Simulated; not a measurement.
**Quasiparticle gap of Sb (honeycomb multilayer)**

Wanted: the gap of Sb (honeycomb multilayer) with a many-body correction, and the time that it takes.

Calculated with an electronic-structure code; PBE, then G0W0 on it, plane waves, PAW.

## Step 1: The starting structure

The cell holds 6 atoms: 6 Sb. Cell: a = 4.079 Å, b = 4.079 Å, c = 49.100 Å, α = 90.0°, β = 90.0°, γ = 120.0°. Regions: layer 1 (Sb-hc), 2 atoms (2 Sb); layer 2 (Sb-hc), 2 atoms (2 Sb); layer 3 (Sb-hc), 2 atoms (2 Sb). Vacuum lies along c.

The structure was relaxed with PBE-D3(BJ). The runs that relaxed it are not among those shown. Spin-orbit coupling is left out unless a step names it. The Coulomb interaction is cut off across the vacuum.

## Step 2: Bands along the symmetry lines

Levels along a band path and on the mesh show where this functional puts the band edges.

This step: DFT, PBE, plane waves, PAW; PAW set soft_1.

Contents of input.yaml:

```yaml
crystal:
  lattice:
    - [4.0788633379, 0.0, 0.0]
    - [-2.0394316689, 3.5323992692, 0.0]
    - [0.0, 0.0, 49.1]
  atoms:
    - { symbol: Sb, position: [0.3333333333, 0.6666666667, 0.4016049254] }
    - { symbol: Sb, position: [0.6666666667, 0.3333333333, 0.3681037913] }
    - { symbol: Sb, position: [0.6666666667, 0.3333333333, 0.5167586587] }
    - { symbol: Sb, position: [0.3333333333, 0.6666666667, 0.4832413413] }
    - { symbol: Sb, position: [0.3333333333, 0.6666666667, 0.6318962087] }
    - { symbol: Sb, position: [0.6666666667, 0.3333333333, 0.5983950746] }
  periodic: [true, true, false]
kpoints:
  mp_grid: { grid: [6, 6, 1] }
  band_path:
    path:
      - [0, 0, 0]
      - [0.5, 0, 0]
      - [0.3333333333333, 0.3333333333333, 0]
      - [0, 0, 0]
    npoints: 10
hamiltonian:
  xc: pbe
  pseudopotentials: { kind: paw, paw: { folder: soft_1 } }
scf:
  occupations: { method: fermi_dirac, width: 0.02 }
  n_extra_bands: 6
output:
  eigenvalues: true
  write_density: true
  write_potential: true
  elf: true
  volumetric_format: npy
```

On the command line:

```console
> dft run input.yaml --threads 4 --pin off --max-ram 17510MiB --backend cpu --events-out ev --progress --plain --runs-dir out
```

Numbers of over 12 decimals in the logs are rounded to 6 here.

Output:

```text
scf.n_extra_bands = 6 over 45 filled bands (N_el = 90.0): the run solves 51 bands
Engine: dft, aarch64-unknown-linux-gnu
Pseudopotentials: kind: paw
Pseudopotential: Sb, paw, valence charge 15, recommended cutoff 420 eV (normal), soft_1/Sb.paw
Functional definition: PBE
  parameter kappa = 0.804
  parameter beta = 0.066725
  exchange = pbe_x(kappa = kappa, mu = beta*pi^2/3)
  correlation = pbe_c(beta = beta)
Crystal: 6 atoms, lattice volume = 707.441 Å³
Basis set: ecut = 420 eV, 13773 PW (Γ)
Bands: 51, of which v1, the nominal top of the filled ones, is band 45 counted from 1 (44 counted from 0)
Symmetry: 12 space group operations
Space group: P-3m1 (ITA 164), of the structure as read, at distance tolerance 8.9e-5 Å
k-points: 7 of 36
Non-local potential: Sb, projectors of the file, l = 0: 2, l = 1: 2, l = 2: 2, l = 3: 1
PAW form: soft (Blöchl's): semilocal exchange-correlation on the pseudo side does not see the compensation charge
PAW one-centre angular grid: Sb, 590 points (default); XC on 64 Gauss nodes
Initial density: superposition of atomic densities (neutral atoms: chi_scale 0, normalization atom)
Initial wavefunctions: pseudopotential atomic-orbital guess
Functional: x = pbe(κ = 0.804, μ = 0.219515), c = pbe(β = 0.066725)
iter 1 solved again at ethr=8.07e-4 eV; its pass at ethr=3.10e-3 eV (dr2=7.26e-1 eV) is discarded
SCF iter   1: F=—  HF=-38906.941196 eV  |F-HF|=—  |Δ(HF+E_count)|=         —  Δρ=9.85e-3  dr2=7.26e-1  ethr=8.07e-4  ⟨swp⟩=2.0  Hψ=2300  notcnv=0
preconditioner: auto → Resta (q_TF=auto, 1.935 Å⁻¹)  ε∞=2.2  [insulator: Δε(μ)=0.693 eV  Ē_g=6.948 eV  σ=0.020 eV  W_gap=1.00  n_scr=96 (ndim 8)  ℏωp=7.6 eV  f_vac=0.650  D(μ)=0.00/eV (n_scr^D=0)  ε∞_Penn≈2.2  vacuum switching on, ρ_ref=3.5e-3 e/Å³]
SCF iter   2: F=—  HF=-38906.869529 eV  |F-HF|=—  |Δ(HF+E_count)|=   7.17e-2  Δρ=5.43e-3  dr2=2.16e-1  ethr=8.07e-4  ⟨swp⟩=2.4  Hψ=469  notcnv=0
SCF iter   3: F=—  HF=-38906.852306 eV  |F-HF|=—  |Δ(HF+E_count)|=   1.72e-2  Δρ=6.01e-4  dr2=9.47e-3  ethr=2.39e-4  ⟨swp⟩=3.7  Hψ=672  notcnv=0
SCF iter   4: F=—  HF=-38906.854283 eV  |F-HF|=—  |Δ(HF+E_count)|=   1.98e-3  Δρ=4.93e-4  dr2=1.77e-2  ethr=1.05e-5  ⟨swp⟩=4.7  Hψ=696  notcnv=0
SCF iter   5: F=—  HF=-38906.853178 eV  |F-HF|=—  |Δ(HF+E_count)|=   1.10e-3  Δρ=8.31e-5  dr2=1.31e-4  ethr=1.05e-5  ⟨swp⟩=2.9  Hψ=507  notcnv=0  defer=2
SCF iter   6: F=—  HF=-38906.853217 eV  |F-HF|=—  |Δ(HF+E_count)|=   3.85e-5  Δρ=2.75e-5  dr2=7.06e-6  ethr=1.46e-7  ⟨swp⟩=3.7  Hψ=794  notcnv=0  defer=2
SCF iter   7: F=—  HF=-38906.853250 eV  |F-HF|=—  |Δ(HF+E_count)|=   3.32e-5  Δρ=9.66e-6  dr2=7.49e-7  ethr=7.84e-9  ⟨swp⟩=3.3  Hψ=767  notcnv=0  defer=2
SCF iter   8: F=-38906.853251 eV  HF=-38906.853251 eV  |F-HF|=1.00e-7  |Δ(HF+E_count)|=   6.84e-7  Δρ=1.90e-6  dr2=3.36e-8  ethr=1.11e-10  ⟨swp⟩=9.3  Hψ=1464  notcnv=0
SCF 1 converged in 8 iterations: F = -38906.853251 eV  dr2 = 3.36e-8
  greatest PAW one-centre occupation: 0.996 electrons in one spin orbital (limit 2), on the Sb atom at site 4 (counted from 0), in its partial waves of l = 2
NSCF: frozen V_eff on 31 k-points
WARN: The output density's exchange-correlation potential varies sharply where the density is thin. Do not read a vacuum level from v_tot or v_xc, or from such a field of the output density. On a cell that repeats whose density bears no net charge and no dipole along the vacuum's axis use v_es (v_loc + v_h of the components); under efield.dipole_correction with no amplitude use v_es + v_field, which holds any externa [...]
SCF converged after 8 iterations
Free energy (F): -38906.853251 eV
Harris-Foulkes:  -38906.853251 eV  (|F-HF|=1.00e-7)
Internal energy: -38906.853251 eV  (E = F + TS)
E sigma→0 (E₀):  -38906.853251 eV
Fermi energy:    -4.264092 eV
--- Per-component energies (eV) ---
  E_band       = -2274.339036
  E_kinetic    = 973.848979
  E_local      = -359869.243913  (includes V_loc(G=0)·N_el)
  E_nonlocal   = 2338.363011
  E_hartree    = 178482.587502
  E_xc         = -590.428280
  E_vxc        = -540.553661  (∫ρ·V_xc dr)
  E_paw        = -27261.459506  (= ΣΔE_a)
  E_vpaw       = -2141.941424  (= ΣTr[D̂ρ^β])
  E_aug_tail   = 0.000826  (compensation charges beyond the density's cutoff)
  E_ewald      = 167019.478131
  E_smearing   = -0.000000  (= −TS)
  E_closure    = -0.000000  (closes the sum)
  Σ components = -38906.853251   (vs F -38906.853251, Δ=0.00e0)
--- Band table (eV; the first three rows and the last of 7) ---
  k-point 0: bands = [... 41 lower, -4.7491, -4.7168, -4.7168, -4.6615, -3.2774, -2.9194, -2.7075, -2.0568, ... 2 higher]
  k-point 1: bands = [... 41 lower, -5.3613, -5.3156, -5.2836, -4.6066, -3.1626, -2.9635, -2.7618, -1.6165, ... 2 higher]
  k-point 2: bands = [... 41 lower, -6.0636, -6.0317, -5.7063, -5.2710, -3.9219, -3.5077, -3.0646, -2.1113, ... 2 higher]
  k-point 6: bands = [... 41 lower, -6.6717, -6.6717, -6.3073, -6.3073, -3.7379, -3.4083, -3.0744, -1.8532, ... 2 higher]
```

Run time: 11 s. Hardware: 4 threads of Arm Neoverse V1, shared host; peak memory 1.3 GiB.

In the SCF lines HF is the Harris–Foulkes energy and dr2 the Hartree energy of the density residual, in eV; the loop may stop once dr2 is under the threshold and the program's other checks hold. Hψ counts applications of the Hamiltonian.

Numbers from this step:

```
filled bands                    : 45
gap                             : 0.6611 eV
valence top at                  : k = (0.067, 0.067, 0.000)
conduction bottom at            : k = (0.000, 0.333, 0.000)
least direct gap                : 1.100 eV
cell height                     : 49.10 Å
thickness between outer atoms   : 12.95 Å
ionisation potential (top face) : 4.583 eV
electron affinity (top face)    : 3.922 eV
```

Over mesh and path the gap is 0.661 eV, from k = (0.067, 0.067, 0.000) to k = (0.000, 0.333, 0.000). The least direct gap found is 1.100 eV, at k = (0.250, 0.000, 0.000). The program's warnings for this run: xc potential rough in thin density.

Electronic bands along the path, in eV, zero at the top of the highest nominally filled band:

```
  point  band 42  band 43  band 44  band 45  band 46  band 47  band 48  band 49
      Γ    -0.17    -0.13    -0.13    -0.08     1.31     1.66     1.88     2.53
halfway    -1.15    -1.11    -0.82    -0.23     0.87     1.17     1.51     2.99
      M    -1.78    -1.77    -1.74    -1.42     1.15     1.40     1.58     1.69
halfway    -2.20    -2.09    -1.73    -1.41     1.32     1.74     2.14     2.35
      K    -2.09    -2.09    -1.72    -1.72     0.85     1.17     1.51     2.73
halfway    -2.04    -1.37    -0.79    -0.23     1.61     1.97     2.32     2.40
      Γ    -0.17    -0.13    -0.13    -0.08     1.31     1.66     1.88     2.53
```

Electrostatic potential energy in the ca plane at fractional y = 0.333, with atoms of Sb within 0.2 Å of it. With pseudopotentials it is smooth inside the atoms' cores, unlike the true potential.

Values in eV, 6 rows by 16 columns, each cell a mean:
```
 -2  -1  -1  -3  -8 -25  -8  -1  -7 -24 -10  -3  -1   0   0   0
 -1   0  -1  -2 -20 -44 -21  -1 -19 -44 -23  -2   0   0   0   0
 -1   0  -1  -2 -18 -42 -18  -1 -16 -42 -20  -2   0   0   0   0
 -3  -1  -1  -3  -6 -15  -5  -1  -4 -15  -7  -4  -1   0   0   0
 -6  -1  -2  -7  -6  -3  -1  -1  -1  -2  -6  -8  -2   0   0   0
 -5  -1  -1  -6  -6  -4  -2  -1  -1  -3  -5  -7  -2   0   0   0
```
Columns run along c (16.0 Å, from fractional 0.41 to 0.73 of the cell; values clipped at the 3rd and 97th percentile), rows up along a (4.1 Å). Atoms in or near the plane, at fractional coordinates: Sb at (0.52, 0.67), Sb at (0.60, 0.67).

ELF in the ca plane at fractional y = 0.333, with atoms of Sb within 0.2 Å of it. It is the smooth field of the valence electrons, not physical close to the nuclei.

Ten even steps from '0' (0.00) to '9' (0.71), each cell a mean:
```
55310013456777667984127986667765543100000000
32100001134664335896139964345653210000000000
20000000013543102697249841024542100000000000
10000000013442001697249730013432000000000000
21000000013543113797249851124542100000000000
32100001234665446896139975446654211000000000
65420014566777667873016887667766653210000000
78741036876677655431002455567767887521000000
78851048976665321100000012345667898742000000
78851048876665422100000112356667898641000000
77741036776777666541003566677767786421000000
```
Columns run along c (16.0 Å, from fractional 0.41 to 0.73 of the cell), rows up along a (4.1 Å). Atoms in or near the plane, at fractional coordinates: Sb at (0.52, 0.67), Sb at (0.60, 0.67).

## Step 3: G0W0 on the 3×3×1 mesh

G0W0 replaces the xc potential by a self-energy built once from the orbitals of the start. Levels are corrected in the window of bands that the input names, at points of the mesh.

This step: G0W0 on PBE, plane waves, PAW; PAW set soft_1.

input.yaml, the sections that differ from step 2:

```yaml
kpoints:
  mp_grid: { grid: [3, 3, 1] }
scf:
  occupations: { method: fixed }
  convergence: { dr2_threshold: 1.0e-10 }
gw:
  n_empty_bands: 841
  ecut_chi: 65.0
  qp_bands: [v2, c2]
  qp_kpoints: band_edges
  screening: { model: contour_deformation }
# crystal, hamiltonian: as in step 2
# output: removed
```

Output:

```text
[...]
Crystal: 6 atoms, lattice volume = 707.441 Å³
Basis set: ecut = 420 eV, 13773 PW (Γ)
Bands: 54, of which v1, the nominal top of the filled ones, is band 45 counted from 1 (44 counted from 0)
Symmetry: 12 space group operations
[...]
k-points: 3 of 9
[...]
SCF iter  12: F=-38905.752658 eV  HF=-38905.752658 eV  |F-HF|=2.04e-10  |Δ(HF+E_count)|=  1.16e-10  Δρ=3.00e-8  dr2=5.72e-12  ethr=1.00e-12  ⟨swp⟩=16.3  Hψ=813  notcnv=0
SCF 1 converged in 12 iterations: F = -38905.752658 eV  dr2 = 5.72e-12
[...]
NSCF: frozen V_eff on 3 k-points
G₀W₀ screening: q 1/3
[... further progress lines ...]
[...]
SCF converged after 12 iterations
Free energy (F): -38905.752658 eV
[...]
Internal energy: -38905.752658 eV  (E = F + TS)
E sigma→0 (E₀):  -38905.752658 eV
Fermi energy:    -4.511340 eV
[...]
--- Band table (eV) ---
  k-point 0: bands = [... 41 lower, -4.5585, -4.5294, -4.5294, -4.5113, -3.1121, -2.7476, -2.5374, -1.8825, ... 5 higher]
  k-point 1: bands = [... 41 lower, -5.8760, -5.8472, -5.5439, -5.1053, -3.7577, -3.3390, -2.8951, -1.9541, ... 5 higher]
  k-point 2: bands = [... 41 lower, -6.5062, -6.5062, -6.1407, -6.1407, -3.5721, -3.2358, -2.9020, -1.7098, ... 5 higher]
--- G₀W₀: contour deformation, 7 samples at zero and on the imaginary axis and 1 off it, 9 q-points, 841 empty bands' worth ---
  eigenvalues of the whole cell's RPA ε∞ on this k-mesh (on a slab, of 1 + 4πα/V) = 1.2885, 11.1881, 11.1881; static W/v taken at q = 0 is 0.160084
  bands read: the sum over 886 bands ends inside a degenerate multiplet in 1 slot, whose members it reads at an even weight; the widest, k=0: bands 886 to 887 (counted from 1) at 1/2 each
  gw.qp_kpoints: band_edges: 3 of 3 stored k-points solved, in 1 pass; an edge of the gap read off the rows below is read off those points alone
    ik  band        ε_KS         Σx   Σc(E_QP)       V_xc       Z   E_QP_lin       E_QP  E_QP is
     0    44     -4.5294   -15.3719     1.3067   -13.8614  0.7218    -4.7342    -4.7331  root
     0    45     -4.5113   -12.3005     0.4274   -11.9414  0.7319    -4.4432    -4.4430  root
     0    46     -3.1121    -9.0329    -3.7286   -12.8242  0.7352    -3.0493    -3.0495  root
     0    47     -2.7476    -8.8376    -4.0019   -13.1126  0.7230    -2.4724    -2.4745  root
     1    44     -5.5439   -13.8022     1.2925   -12.2768  0.7082    -5.7793    -5.7768  root
     1    45     -5.1053   -13.8013     0.9377   -12.7804  0.7189    -5.1887    -5.1885  root
     1    46     -3.7577    -7.3105    -3.2375   -10.4668  0.7401    -3.8388    -3.8390  root
     1    47     -3.3390    -7.3962    -3.4197   -10.8433  0.7283    -3.3115    -3.3116  root
     2    44     -6.1407   -14.2305     1.5007   -12.5479  0.7029    -6.3238    -6.3227  root
     2    45     -6.1407   -14.2305     1.5007   -12.5479  0.7029    -6.3238    -6.3227  root
     2    46     -3.5721    -6.5318    -3.2517    -9.7124  0.7353    -3.6430    -3.6432  root
     2    47     -3.2358    -6.7512    -3.3578   -10.1026  0.7213    -3.2421    -3.2421  root
```

Elapsed: 3.9 min, on 4 threads; peak memory 6.6 GiB.

This step gave:

```yaml
bands_summed: 886
plane_waves_in_the_screening_matrix: 875
q_points_in_the_mesh: 9
g0w0_gap_over_the_corrected_points: 0.6040 eV
k_of_the_valence_top: 0, 0, 0
k_of_the_conduction_bottom: 0, 0.3333, 0
starting_gap_on_the_mesh: 0.7536 eV
z_at_the_valence_top: 0.7319
z_at_the_conduction_bottom: 0.7401
least_direct_g0w0_gap_over_the_corrected_points: 1.349 eV
```

Over all 3 irreducible mesh points the G0W0 gap is 0.604 eV, from k = Γ to k = (0.000, 0.333, 0.000). The PBE gap of this run on the mesh is 0.754 eV. The two states that bound the G0W0 gap lie that far apart at the start, so the correction of the gap is 0.604 − 0.754 = −0.150 eV. The start of this run differs from the step before in mesh (6×6×1 and 3×3×1).

Labels follow the order of the start: v1 is the top filled band, c1 the lowest empty one; levels that stay degenerate share a row, the window can cut a multiplet, doubted levels are not marked in this list, bands outside the window were not corrected, and the list may be a part of the corrected levels. The levels before and after the correction (eV, zero at the valence-band top of each column):

```csv
,conduction bottom,valence top
Kohn-Sham,0.75,0.00
G0W0,0.60,0.00
```

```csv
,level,occupation,energy (eV)
Kohn-Sham,Γ v2,2,-0.018
Kohn-Sham,Γ v1,2,0.000
Kohn-Sham,Γ c1,0,1.399
Kohn-Sham,Γ c2,0,1.764
Kohn-Sham,(0 0.333 0) v2,2,-1.033
Kohn-Sham,(0 0.333 0) v1,2,-0.594
Kohn-Sham,(0 0.333 0) c1,0,0.754
Kohn-Sham,(0 0.333 0) c2,0,1.172
G0W0,Γ v2,2,-0.290
G0W0,Γ v1,2,0.000
G0W0,Γ c1,0,1.394
G0W0,Γ c2,0,1.969
G0W0,(0 0.333 0) v2,2,-1.334
G0W0,(0 0.333 0) v1,2,-0.745
G0W0,(0 0.333 0) c1,0,0.604
G0W0,(0 0.333 0) c2,0,1.131
```

The parts of the quasiparticle energy for the two states that bound the G0W0 gap, in eV on the run's own scale (QP = start + Σx + Σc − Vxc, with Σc at the quasiparticle energy):

```
             edge                      k  band   start       Σx      Σc      Vxc      Z      QP
      valence top                      Γ    45  −4.511  −12.300   0.427  −11.941  0.732  −4.443
conduction bottom  (0.000, 0.333, 0.000)    46  −3.758   −7.311  −3.237  −10.467  0.740  −3.839
```

(Continued in part 2 of 2.)

[Paths, hosts, dates, memory and timing lines, banners, echoed tables and standing remarks are left out of the program output.]

[Logs are printed without paths, hosts, clocks, repeated set-up lines and the standing remarks that a program may print on its own settings, such as how far it seeks lower states.]

[Runs of the session that timed out or met a known fault of the program may be left out.]

[Cells called generated may have been cut or substituted from an entry of the Crystallography Open Database or the Materials Project.]

[Hosts, paths, dates, database ids (printed as entryN), source tags and the programs' standing remarks are cut or masked in the printed files.]
